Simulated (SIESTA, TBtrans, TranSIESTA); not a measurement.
# Transport through 4 layers of Au in Nb(100), on the host's in-plane sites

Aim: how much does the transmission of 4 layers of Au in Nb(100), on the host's in-plane sites hang on the level of theory, and what does each level cost? The current runs along the third cell vector; the first and last atoms are layers of the leads.

Calculated with SIESTA 5.4.2, TranSIESTA 5.4.2 and TBtrans 5.4.2; PBE, numerical atomic orbitals (DZP), PseudoDojo norm-conserving files converted to PSML; other levels are named step by step, in the first sound run; inputs show where later runs differ.

This is a report of a sequence of runs, with most program output left out.

### Step 1. Starting point

The cell holds 16 atoms: 12 Nb and 4 Au. Cell: a = 3.320 Å, b = 3.320 Å, c = 26.499 Å, α = 90.0°, β = 90.0°, γ = 90.0°. Regions: left electrode layer, 4 atoms (4 Nb); scattering region, 8 atoms (4 Nb and 4 Au); right electrode layer, 4 atoms (4 Nb). The structure's axis is c.

Coordinates:

```cif
data_structure
_symmetry_space_group_name_H-M 'P 1'
_symmetry_Int_Tables_number 1
_cell_length_a 3.3200
_cell_length_b 3.3200
_cell_length_c 26.4986
_cell_angle_alpha 90.000
_cell_angle_beta 90.000
_cell_angle_gamma 90.000
_cell_volume 292.08
loop_
_atom_site_label
_atom_site_type_symbol
_atom_site_fract_x
_atom_site_fract_y
_atom_site_fract_z
_atom_site_occupancy
Nb1 Nb 0.00000 0.00000 0.03132 1
Nb2 Nb 0.50000 0.50000 0.09397 1
Nb3 Nb 0.00000 0.00000 0.15661 1
Nb4 Nb 0.50000 0.50000 0.21926 1
Nb5 Nb 0.00000 0.00000 0.28190 1
Nb6 Nb 0.50000 0.50000 0.34455 1
Au7 Au 0.00000 0.00000 0.40690 1
Au8 Au 0.50000 0.50000 0.46897 1
Au9 Au 0.00000 0.00000 0.53103 1
Au10 Au 0.50000 0.50000 0.59310 1
Nb11 Nb 0.00000 0.00000 0.65545 1
Nb12 Nb 0.50000 0.50000 0.71810 1
Nb13 Nb 0.00000 0.00000 0.78074 1
Nb14 Nb 0.50000 0.50000 0.84339 1
Nb15 Nb 0.00000 0.00000 0.90603 1
Nb16 Nb 0.50000 0.50000 0.96868 1
```

### Step 2. The electrode

The half-infinite leads enter through self-energies, which come from the Hamiltonian of one bulk principal layer. This run also gives the lead's Fermi level, to which the junction is matched.

File ELEC.fdf:

```
SystemLabel ELEC
NumberOfAtoms 4
NumberOfSpecies 2
%block ChemicalSpeciesLabel
  1 41 Nb
  2 79 Au
%endblock ChemicalSpeciesLabel
LatticeConstant 1.0 Ang
%block LatticeVectors
  3.320000 0.000000 0.000000
  0.000000 3.320000 0.000000
  0.000000 0.000000 6.640000
%endblock LatticeVectors
AtomicCoordinatesFormat Ang
%block AtomicCoordinatesAndAtomicSpecies
  0.000000 0.000000 0.830000 1
  1.660000 1.660000 2.490000 1
  0.000000 0.000000 4.150000 1
  1.660000 1.660000 5.810000 1
%endblock AtomicCoordinatesAndAtomicSpecies
XC.Functional GGA
XC.Authors PBE
PAO.BasisSize DZP
PAO.EnergyShift 0.01 Ry
PAO.SplitNorm 0.15
Mesh.Cutoff 300 Ry
ElectronicTemperature 300 K
Spin non-polarized
MaxSCFIterations 200
SCF.MustConverge true
SCF.DM.Tolerance 0.0001
SCF.H.Tolerance 0.001 eV
SCF.Mixer.Method Pulay
SCF.Mixer.Weight 0.05
SCF.Mixer.History 10
WriteMullikenPop 1
%block kgrid.MonkhorstPack
  8 0 0 0.0
  0 8 0 0.0
  0 0 14 0.0
%endblock kgrid.MonkhorstPack
Diag.ParallelOverK true
TS.HS.Save true
TS.DE.Save true
```

Launch:

```
> OMP_NUM_THREADS=1 mpirun -n 4 siesta ELEC.fdf > dzp.lead.out
```

Wall time 11 s (4 MPI ranks of Arm Neoverse V2, shared host); peak memory 0.76 GiB.

This step gave:

```yaml
free_energy: -6776.6581 eV
fermi_energy: -4.189 eV
orbitals: 76
largest_coupling_past_the_next_principal_layer: 0 eV
```

SIESTA lists orbital radii in bohr. The longest on the lead's atoms, 7.97 bohr, is 4.22 Å, so two such orbitals overlap up to 8.43 Å; the nearest atoms of layers two apart are 8.63 Å apart. The projectors of the pseudopotentials let the Hamiltonian reach a little farther than the overlap.

A principal layer may touch only the next one. The stored Hamiltonian has no element past the next layer.

### Step 3. Self-consistent junction, 0 V, case PBE, DZP

This step: PBE, numerical atomic orbitals (DZP), PseudoDojo norm-conserving files converted to PSML; open system by non-equilibrium Green functions (TranSIESTA 5.4.2).

The scattering region is made self-consistent with the leads attached; the density comes from a contour in the complex plane, and the charge is free to flow in or out.

File DEV.fdf:

```
SystemLabel DEV
NumberOfAtoms 16
NumberOfSpecies 2
%block ChemicalSpeciesLabel
  1 41 Nb
  2 79 Au
%endblock ChemicalSpeciesLabel
LatticeConstant 1.0 Ang
%block LatticeVectors
  3.320000 0.000000 0.000000
  0.000000 3.320000 0.000000
  0.000000 0.000000 26.498578
%endblock LatticeVectors
AtomicCoordinatesFormat Ang
%block AtomicCoordinatesAndAtomicSpecies
  0.000000 0.000000 0.830000 1
  1.660000 1.660000 2.490000 1
  0.000000 0.000000 4.150000 1
  1.660000 1.660000 5.810000 1
  0.000000 0.000000 7.470000 1
  1.660000 1.660000 9.130000 1
  0.000000 0.000000 10.782322 2
  1.660000 1.660000 12.426967 2
  0.000000 0.000000 14.071611 2
  1.660000 1.660000 15.716255 2
  0.000000 0.000000 17.368578 1
  1.660000 1.660000 19.028578 1
  0.000000 0.000000 20.688578 1
  1.660000 1.660000 22.348578 1
  0.000000 0.000000 24.008578 1
  1.660000 1.660000 25.668578 1
%endblock AtomicCoordinatesAndAtomicSpecies
XC.Functional GGA
XC.Authors PBE
PAO.BasisSize DZP
PAO.EnergyShift 0.01 Ry
PAO.SplitNorm 0.15
Mesh.Cutoff 300 Ry
ElectronicTemperature 300 K
Spin non-polarized
MaxSCFIterations 200
SCF.MustConverge true
SCF.DM.Tolerance 0.002
SCF.H.Tolerance 0.03 eV
TS.SCF.DM.Tolerance 0.0001
TS.SCF.H.Tolerance 2.205e-04 Ry
SCF.Mixer.Method Pulay
SCF.Mixer.Weight 0.05
SCF.Mixer.History 10
WriteMullikenPop 1
%block kgrid.MonkhorstPack
  8 0 0 0.0
  0 8 0 0.0
  0 0 2 0.0
%endblock kgrid.MonkhorstPack
%block TS.Elecs
  Left
  Right
%endblock TS.Elecs
%block TS.Elec.Left
  HS ELEC.TSHS
  DM-init bulk
  chemical-potential Left
  semi-inf-direction -A3
  electrode-position 1
  bulk true
  Eta 0.0001 eV
  Out-of-core true
  tbt.Out-of-core false
%endblock TS.Elec.Left
%block TS.Elec.Right
  HS ELEC.TSHS
  DM-init bulk
  chemical-potential Right
  semi-inf-direction +A3
  electrode-position end -1
  bulk true
  Eta 0.0001 eV
  Out-of-core true
  tbt.Out-of-core false
%endblock TS.Elec.Right
%block TS.ChemPots
  Left
  Right
%endblock TS.ChemPots
%block TS.ChemPot.Left
  mu V/2
  contour.eq
    begin
      C-Left
      T-Left
    end
%endblock TS.ChemPot.Left
%block TS.Contour.C-Left
  part circle
  from -130.0 eV + V/2 to -10 kT + V/2
  points 40
  method g-legendre
%endblock TS.Contour.C-Left
%block TS.Contour.T-Left
  part tail
  from prev to inf
  points 10
  method g-fermi
%endblock TS.Contour.T-Left
%block TS.ChemPot.Right
  mu -V/2
  contour.eq
    begin
      C-Right
      T-Right
    end
%endblock TS.ChemPot.Right
%block TS.Contour.C-Right
  part circle
  from -130.0 eV - V/2 to -10 kT - V/2
  points 40
  method g-legendre
%endblock TS.Contour.C-Right
%block TS.Contour.T-Right
  part tail
  from prev to inf
  points 10
  method g-fermi
%endblock TS.Contour.T-Right
TS.Elecs.Neglect.Principal true
TS.Contours.Eq.Pole 2.5 eV
%block TS.Contours.nEq
  neq
%endblock TS.Contours.nEq
%block TS.Contour.nEq.neq
  part line
  from -|V|/2 - 5 kT to |V|/2 + 5 kT
  delta 0.02 eV
  method mid-rule
%endblock TS.Contour.nEq.neq
Diag.ParallelOverK true
SaveElectrostaticPotential true
DM.UseSaveDM true
SolutionMethod transiesta
TS.Voltage 0 eV
TS.SCF.dQ.Converge false
TS.Contours.nEq.Eta 0.005 eV
```

Launch:

```
> OMP_NUM_THREADS=1 mpirun -n 4 siesta DEV.fdf > dzp.scf0.out
```

Run time: 4.8 min. Hardware: 4 MPI ranks; peak memory 1.1 GiB.

Numbers from this step:

| Item | Value |
| --- | --- |
| orbitals | 304 |
| excess charge of the open region | -0.00682 e |

The open region is not held to a fixed charge; it ends 0.0068 electron under neutrality, which is small.

### Step 4. Transmission at zero bias, case PBE, DZP

This step: PBE, numerical atomic orbitals (DZP), PseudoDojo norm-conserving files converted to PSML; open system by non-equilibrium Green functions (TBtrans 5.4.2).

With the Hamiltonian fixed, the transmission follows on an energy grid along the real axis; no further self-consistency is needed.

File TBT.fdf:

```
TS.Voltage 0 eV
%block TBT.k
  16 0 0 0.0
  0 16 0 0.0
  0 0 1 0.0
%endblock TBT.k
%block TBT.Contour.line
  from -1.02 eV to 1.02 eV
  delta 0.04 eV
  method mid-rule
%endblock TBT.Contour.line
TBT.T.Bulk true
TBT.DOS.Gf true
TBT.T.Eig 0
TBT.Elecs.Eta 0.0001 eV
%include DEV.fdf
```

Launch:

```
> OMP_NUM_THREADS=1 mpirun -n 4 tbtrans TBT.fdf > dzp.tbt0.out
```

Wall time 76 s (4 MPI ranks); peak memory 0.2 GiB.

This step gave:

```yaml
transmission_at_the_fermi_level: 0.7146
open_channels_of_the_lead: 2.680
conductance: 0.7346 G₀
conductance_per_area: 5.16e14 S/m²
```

One spin. Table of transmission by energy, zero at the Fermi level:

| energy (eV) | transmission |
| --- | --- |
| -1.000 | 0.461 |
| -0.920 | 0.400 |
| -0.800 | 0.366 |
| -0.720 | 0.405 |
| -0.600 | 0.552 |
| -0.520 | 0.503 |
| -0.440 | 0.566 |
| -0.400 | 0.648 |
| -0.320 | 0.611 |
| -0.240 | 0.757 |
| -0.160 | 0.794 |
| -0.040 | 0.740 |
| 0.000 | 0.715 |
| 0.040 | 0.737 |
| 0.080 | 0.766 |
| 0.160 | 0.728 |
| 0.240 | 0.670 |
| 0.320 | 0.638 |
| 0.360 | 0.681 |
| 0.440 | 0.535 |
| 0.520 | 0.441 |
| 0.600 | 0.410 |
| 0.720 | 0.434 |
| 0.800 | 0.471 |
| 0.920 | 0.471 |
| 1.000 | 0.391 |

At the mean Fermi level; k in fractions of b1, b2. Transmission by k, the first 40 of 130 rows:

| k1 | k2 | weight | t |
| --- | --- | --- | --- |
| -0.4375 | 0 | 0.007812 | 1.434 |
| -0.375 | 0 | 0.007812 | 1.043 |
| -0.3125 | 0 | 0.007812 | 0.5284 |
| -0.25 | 0 | 0.007812 | 0.7716 |
| -0.1875 | 0 | 0.007812 | 0.4006 |
| -0.125 | 0 | 0.007812 | 0.2903 |
| -0.0625 | 0 | 0.007812 | 0.03578 |
| 0 | 0 | 0.003906 | 7.45e-6 |
| 0.5 | 0 | 0.003906 | 0.898 |
| -0.4375 | 0.0625 | 0.007812 | 1.642 |
| -0.375 | 0.0625 | 0.007812 | 1.396 |
| -0.3125 | 0.0625 | 0.007812 | 1.002 |
| -0.25 | 0.0625 | 0.007812 | 0.1273 |
| -0.1875 | 0.0625 | 0.007812 | 0.05638 |
| -0.125 | 0.0625 | 0.007812 | 0.8188 |
| -0.0625 | 0.0625 | 0.007812 | 0.03125 |
| 0 | 0.0625 | 0.007812 | 0.03578 |
| 0.0625 | 0.0625 | 0.007812 | 0.03125 |
| 0.125 | 0.0625 | 0.007812 | 0.8188 |
| 0.1875 | 0.0625 | 0.007812 | 0.05638 |
| 0.25 | 0.0625 | 0.007812 | 0.1273 |
| 0.3125 | 0.0625 | 0.007812 | 1.002 |
| 0.375 | 0.0625 | 0.007812 | 1.396 |
| 0.4375 | 0.0625 | 0.007812 | 1.642 |
| 0.5 | 0.0625 | 0.007812 | 1.326 |
| -0.4375 | 0.125 | 0.007812 | 1.438 |
| -0.375 | 0.125 | 0.007812 | 1.953 |
| -0.3125 | 0.125 | 0.007812 | 0.5631 |
| -0.25 | 0.125 | 0.007812 | 0.02418 |
| -0.1875 | 0.125 | 0.007812 | 0.004673 |
| -0.125 | 0.125 | 0.007812 | 0.6095 |
| -0.0625 | 0.125 | 0.007812 | 0.8188 |
| 0 | 0.125 | 0.007812 | 0.2903 |
| 0.0625 | 0.125 | 0.007812 | 0.8188 |
| 0.125 | 0.125 | 0.007812 | 0.6095 |
| 0.1875 | 0.125 | 0.007812 | 0.004673 |
| 0.25 | 0.125 | 0.007812 | 0.02418 |
| 0.3125 | 0.125 | 0.007812 | 0.5631 |
| 0.375 | 0.125 | 0.007812 | 1.953 |
| 0.4375 | 0.125 | 0.007812 | 1.438 |

Mulliken DOS an atom, one spin over height of the atomic layer and energy from the Fermi level.

Ten even steps from '_' (0.08 states/eV) to '@' (2.96 states/eV), each cell a mean:
```
__..________..__
__..________..__
__..________..__
__..________..__
__..________..__
__::________::__
..::________::..
__::________::__
..::________::..
..::________::..
..::________::..
....________....
::--________--::
**@@________@@**
::..________..::
::::________::::
....________....
....________....
....________....
..::________::..
....________....
....________....
```
Columns: height of the atomic layer (Å) from 7.47 to 19.0; rows upwards: energy from the Fermi level (eV) from -1 to 1.

One spin. The open channels of the lead by energy, zero at the Fermi level:

| energy (eV) | open channels of the lead |
| --- | --- |
| -1.000 | 1.92 |
| -0.960 | 1.85 |
| -0.880 | 1.89 |
| -0.840 | 1.98 |
| -0.800 | 1.89 |
| -0.720 | 1.92 |
| -0.680 | 1.88 |
| -0.640 | 1.95 |
| -0.560 | 2.01 |
| -0.520 | 2.08 |
| -0.440 | 2.35 |
| -0.400 | 2.67 |
| -0.360 | 2.73 |
| -0.280 | 3.13 |
| -0.240 | 3.35 |
| -0.200 | 3.21 |
| -0.120 | 3.00 |
| -0.080 | 3.01 |
| -0.040 | 2.98 |
| 0.000 | 2.68 |
| 0.040 | 2.67 |
| 0.080 | 2.51 |
| 0.120 | 2.45 |
| 0.200 | 2.26 |
| 0.240 | 2.09 |
| 0.280 | 2.04 |
| 0.360 | 1.74 |
| 0.400 | 1.73 |
| 0.440 | 1.69 |
| 0.520 | 1.60 |
| 0.560 | 1.44 |
| 0.640 | 1.35 |
| 0.680 | 1.40 |
| 0.720 | 1.37 |
| 0.800 | 1.37 |
| 0.840 | 1.37 |
| 0.880 | 1.35 |
| 0.960 | 1.38 |
| 1.000 | 1.34 |

One spin; device region. The density of states, device by energy, zero at the Fermi level; read off at these points:

| energy (eV) | density of states, device (states/eV) |
| --- | --- |
| -1.000 | 2.68 |
| -0.920 | 2.65 |
| -0.800 | 2.52 |
| -0.760 | 5.01 |
| -0.720 | 2.32 |
| -0.600 | 3.40 |
| -0.520 | 2.58 |
| -0.440 | 3.89 |
| -0.320 | 3.36 |
| -0.240 | 3.18 |
| -0.200 | 23.4 |
| -0.160 | 3.08 |
| -0.040 | 2.74 |
| 0.000 | 2.70 |
| 0.040 | 2.88 |
| 0.160 | 3.10 |
| 0.240 | 2.74 |
| 0.320 | 2.79 |
| 0.440 | 3.17 |
| 0.520 | 3.31 |
| 0.600 | 2.07 |
| 0.720 | 1.77 |
| 0.800 | 2.10 |
| 0.920 | 2.60 |
| 1.000 | 1.63 |

The conductance is 0.735 G0. By hand: With G0 = 2e²/h = 77.48 µS, G = 0.735 × 77.48 µS = 56.9 µS, a resistance of 17.6 kΩ a cell. Per area that is a resistance of 0.00194 Ω µm², or 1.42 fΩ m² once the contact resistance of the lead's 2.759 channels (thermal mean) is taken off.

### Step 5. The junction at zero bias, case energy shift 0.02 Ry

This step: PBE, numerical atomic orbitals (DZP), PseudoDojo norm-conserving files converted to PSML; open system by non-equilibrium Green functions (TranSIESTA 5.4.2).

Changed here: energy shift 0.02 Ry. The energy shift sets how far the orbitals reach: a smaller one gives longer tails, which matter for tunnelling. The electrode was run again at this level first.

DEV.fdf, as its differences from that of step 3:

```diff
@@ -35,3 +35,3 @@
 PAO.BasisSize DZP
-PAO.EnergyShift 0.01 Ry
+PAO.EnergyShift 0.02 Ry
 PAO.SplitNorm 0.15
```

Launch:

```
> OMP_NUM_THREADS=1 mpirun -n 4 siesta DEV.fdf > short.scf0.out
```

Run time: 4 min. Hardware: 4 MPI ranks; peak memory 0.98 GiB.

The open region is not held to a fixed charge; it ends 0.0055 electron under neutrality, which is small.

### Step 6. T(E) at 0 V, case energy shift 0.02 Ry

This step: PBE, numerical atomic orbitals (DZP), PseudoDojo norm-conserving files converted to PSML; open system by non-equilibrium Green functions (TBtrans 5.4.2).

TBT.fdf is that of step 4.

Launch:

```
> OMP_NUM_THREADS=1 mpirun -n 4 tbtrans TBT.fdf > short.tbt0.out
```

It took 76 s on 4 MPI ranks; peak memory 0.19 GiB.

One spin. Table of transmission by energy, zero at the Fermi level:

energy (eV), transmission and a bar from the least value:
```
   -1.000      0.463 ########
   -0.920      0.390 ###
   -0.880      0.346 
   -0.800      0.352 
   -0.720      0.411 #####
   -0.640      0.514 ############
   -0.600      0.543 ##############
   -0.520      0.494 ##########
   -0.440      0.565 ###############
   -0.360      0.624 ###################
   -0.320      0.607 ##################
   -0.240      0.742 ############################
   -0.160      0.778 ##############################
   -0.120      0.756 ############################
   -0.040      0.716 ##########################
    0.000      0.700 #########################
    0.040      0.718 ##########################
    0.080      0.745 ############################
    0.120      0.728 ##########################
    0.160      0.711 #########################
    0.240      0.656 ######################
    0.320      0.624 ###################
    0.360      0.664 ######################
    0.440      0.521 ############
    0.520      0.423 #####
    0.600      0.411 #####
    0.640      0.406 ####
    0.720      0.429 ######
    0.800      0.464 ########
    0.880      0.438 ######
    0.920      0.454 #######
    1.000      0.385 ###
```

The conductance is 0.716 G0, 2.5 % under that of the case PBE, DZP. Per area that is a resistance of 0.00199 Ω µm², or 1.48 fΩ m² once the contact resistance of the lead's 2.780 channels (thermal mean) is taken off.

### Step 7. The junction at zero bias, case basis SZ

This step: PBE, numerical atomic orbitals (SZ), PseudoDojo norm-conserving files converted to PSML; open system by non-equilibrium Green functions (TranSIESTA 5.4.2).

Changed here: basis SZ. A smaller basis is cheaper as a rule and a larger one more complete; the conductance shows what that is worth. The electrode was run again at this level first.

DEV.fdf, as its differences from that of step 5:

```diff
@@ -34,4 +34,4 @@
 XC.Authors PBE
-PAO.BasisSize DZP
-PAO.EnergyShift 0.02 Ry
+PAO.BasisSize SZ
+PAO.EnergyShift 0.01 Ry
 PAO.SplitNorm 0.15
```

Launch:

```
> OMP_NUM_THREADS=1 mpirun -n 4 siesta DEV.fdf > sz.scf0.out
```

Wall time 36 s (4 MPI ranks); peak memory 0.79 GiB.

The open region is not held to a fixed charge; it ends 0.0037 electron under neutrality, which is small. The largest force on an atom between the electrode layers and over 3 Å from them is 1.2 eV/Å, so this geometry lies well off its minimum at this level.

### Step 8. T(E) at 0 V, case basis SZ

This step: PBE, numerical atomic orbitals (SZ), PseudoDojo norm-conserving files converted to PSML; open system by non-equilibrium Green functions (TBtrans 5.4.2).

TBT.fdf is that of step 6.

Launch:

```
> OMP_NUM_THREADS=1 mpirun -n 4 tbtrans TBT.fdf > sz.tbt0.out
```

Wall time 15 s (4 MPI ranks); peak memory 0.19 GiB.

One spin. Table of transmission by energy, zero at the Fermi level:

| energy (eV) | transmission |
| --- | --- |
| -1.000 | 0.488 |
| -0.960 | 0.491 |
| -0.880 | 0.419 |
| -0.840 | 0.397 |
| -0.800 | 0.407 |
| -0.720 | 0.433 |
| -0.680 | 0.422 |
| -0.640 | 0.455 |
| -0.560 | 0.522 |
| -0.520 | 0.548 |
| -0.440 | 0.684 |
| -0.400 | 0.733 |
| -0.360 | 0.762 |
| -0.280 | 0.786 |
| -0.240 | 0.852 |
| -0.200 | 0.844 |
| -0.120 | 0.876 |
| -0.080 | 0.835 |
| -0.040 | 0.782 |
| 0.000 | 0.739 |
| 0.040 | 0.677 |
| 0.080 | 0.637 |
| 0.120 | 0.657 |
| 0.200 | 0.641 |
| 0.240 | 0.593 |
| 0.280 | 0.559 |
| 0.360 | 0.542 |
| 0.400 | 0.546 |
| 0.440 | 0.545 |
| 0.520 | 0.570 |
| 0.560 | 0.538 |
| 0.640 | 0.514 |
| 0.680 | 0.503 |
| 0.720 | 0.492 |
| 0.800 | 0.473 |
| 0.840 | 0.469 |
| 0.880 | 0.471 |
| 0.960 | 0.479 |
| 1.000 | 0.437 |

The conductance is 0.735 G0, within 0.5 % of that of the case PBE, DZP. Per area that is a resistance of 0.00194 Ω µm², or 1.44 fΩ m² once the contact resistance of the lead's 2.863 channels (thermal mean) is taken off.

### Step 9. The junction at zero bias, case basis DZ

This step: PBE, numerical atomic orbitals (DZ), PseudoDojo norm-conserving files converted to PSML; open system by non-equilibrium Green functions (TranSIESTA 5.4.2).

Changed here: basis DZ. A smaller basis is cheaper as a rule and a larger one more complete; the conductance shows what that is worth. The electrode was run again at this level first.

DEV.fdf, as its differences from that of step 7:

```diff
@@ -34,3 +34,3 @@
 XC.Authors PBE
-PAO.BasisSize SZ
+PAO.BasisSize DZ
 PAO.EnergyShift 0.01 Ry
```

Launch:

```
> OMP_NUM_THREADS=1 mpirun -n 4 siesta DEV.fdf > dz.scf0.out
```

Wall time 1.9 min (4 MPI ranks); peak memory 0.9 GiB.

The open region is not held to a fixed charge; it ends 0.0067 electron under neutrality, which is small.

### Step 10. T(E) at 0 V, case basis DZ

This step: PBE, numerical atomic orbitals (DZ), PseudoDojo norm-conserving files converted to PSML; open system by non-equilibrium Green functions (TBtrans 5.4.2).

TBT.fdf is that of step 8.

Launch:

```
> OMP_NUM_THREADS=1 mpirun -n 4 tbtrans TBT.fdf > dz.tbt0.out
```

The job ended after 51 s (4 MPI ranks; peak memory 0.2 GiB).

One spin. Table of transmission by energy, zero at the Fermi level:

| energy (eV) | transmission |
| --- | --- |
| -1.000 | 0.486 |
| -0.920 | 0.421 |
| -0.800 | 0.392 |
| -0.720 | 0.379 |
| -0.600 | 0.446 |
| -0.520 | 0.464 |
| -0.440 | 0.553 |
| -0.320 | 0.568 |
| -0.240 | 0.687 |
| -0.160 | 0.753 |
| -0.080 | 0.756 |
| -0.040 | 0.751 |
| 0.000 | 0.749 |
| 0.040 | 0.744 |
| 0.160 | 0.722 |
| 0.240 | 0.701 |
| 0.320 | 0.686 |
| 0.440 | 0.495 |
| 0.520 | 0.432 |
| 0.600 | 0.425 |
| 0.720 | 0.394 |
| 0.800 | 0.407 |
| 0.920 | 0.354 |
| 1.000 | 0.366 |

The conductance is 0.748 G0, 1.8 % over that of the case PBE, DZP. Per area that is a resistance of 0.00190 Ω µm², or 1.39 fΩ m² once the contact resistance of the lead's 2.786 channels (thermal mean) is taken off.

### Step 11. Self-consistent junction, 0 V, case periodic cell

This step: PBE, numerical atomic orbitals (DZP), PseudoDojo norm-conserving files converted to PSML; periodic run of the junction (SIESTA 5.4.2).

Changed here: periodic cell. A periodic run needs no contour and no self-energies in its cycle; at zero bias it agrees with the open one where the leads screen well.

DEV.fdf, as its differences from that of step 9:

```diff
@@ -34,3 +34,3 @@
 XC.Authors PBE
-PAO.BasisSize DZ
+PAO.BasisSize DZP
 PAO.EnergyShift 0.01 Ry
@@ -42,6 +42,4 @@
 SCF.MustConverge true
-SCF.DM.Tolerance 0.002
-SCF.H.Tolerance 0.03 eV
-TS.SCF.DM.Tolerance 0.0001
-TS.SCF.H.Tolerance 2.205e-04 Ry
+SCF.DM.Tolerance 0.0001
+SCF.H.Tolerance 0.001 eV
 SCF.Mixer.Method Pulay
@@ -139,5 +137,3 @@
 DM.UseSaveDM true
-SolutionMethod transiesta
-TS.Voltage 0 eV
-TS.SCF.dQ.Converge false
-TS.Contours.nEq.Eta 0.005 eV
+SolutionMethod diagon
+TS.HS.Save true
```

Launch:

```
> OMP_NUM_THREADS=1 mpirun -n 4 siesta DEV.fdf > periodic.scf0.out
```

Elapsed: 87 s, on 4 MPI ranks; peak memory 1.1 GiB.

Counted from each run's Fermi level, the end layer's on-site energies lie 0.011 eV from those of the bulk electrode, a small step on average.

[end of part 1 of 2]

[Logs are printed without paths, hosts, clocks, repeated set-up lines and the standing remarks that a program may print on its own settings, such as how far it seeks lower states.]

[Hosts, paths, dates, database ids (printed as entryN), source tags and the programs' standing remarks are cut or masked in the printed files.]
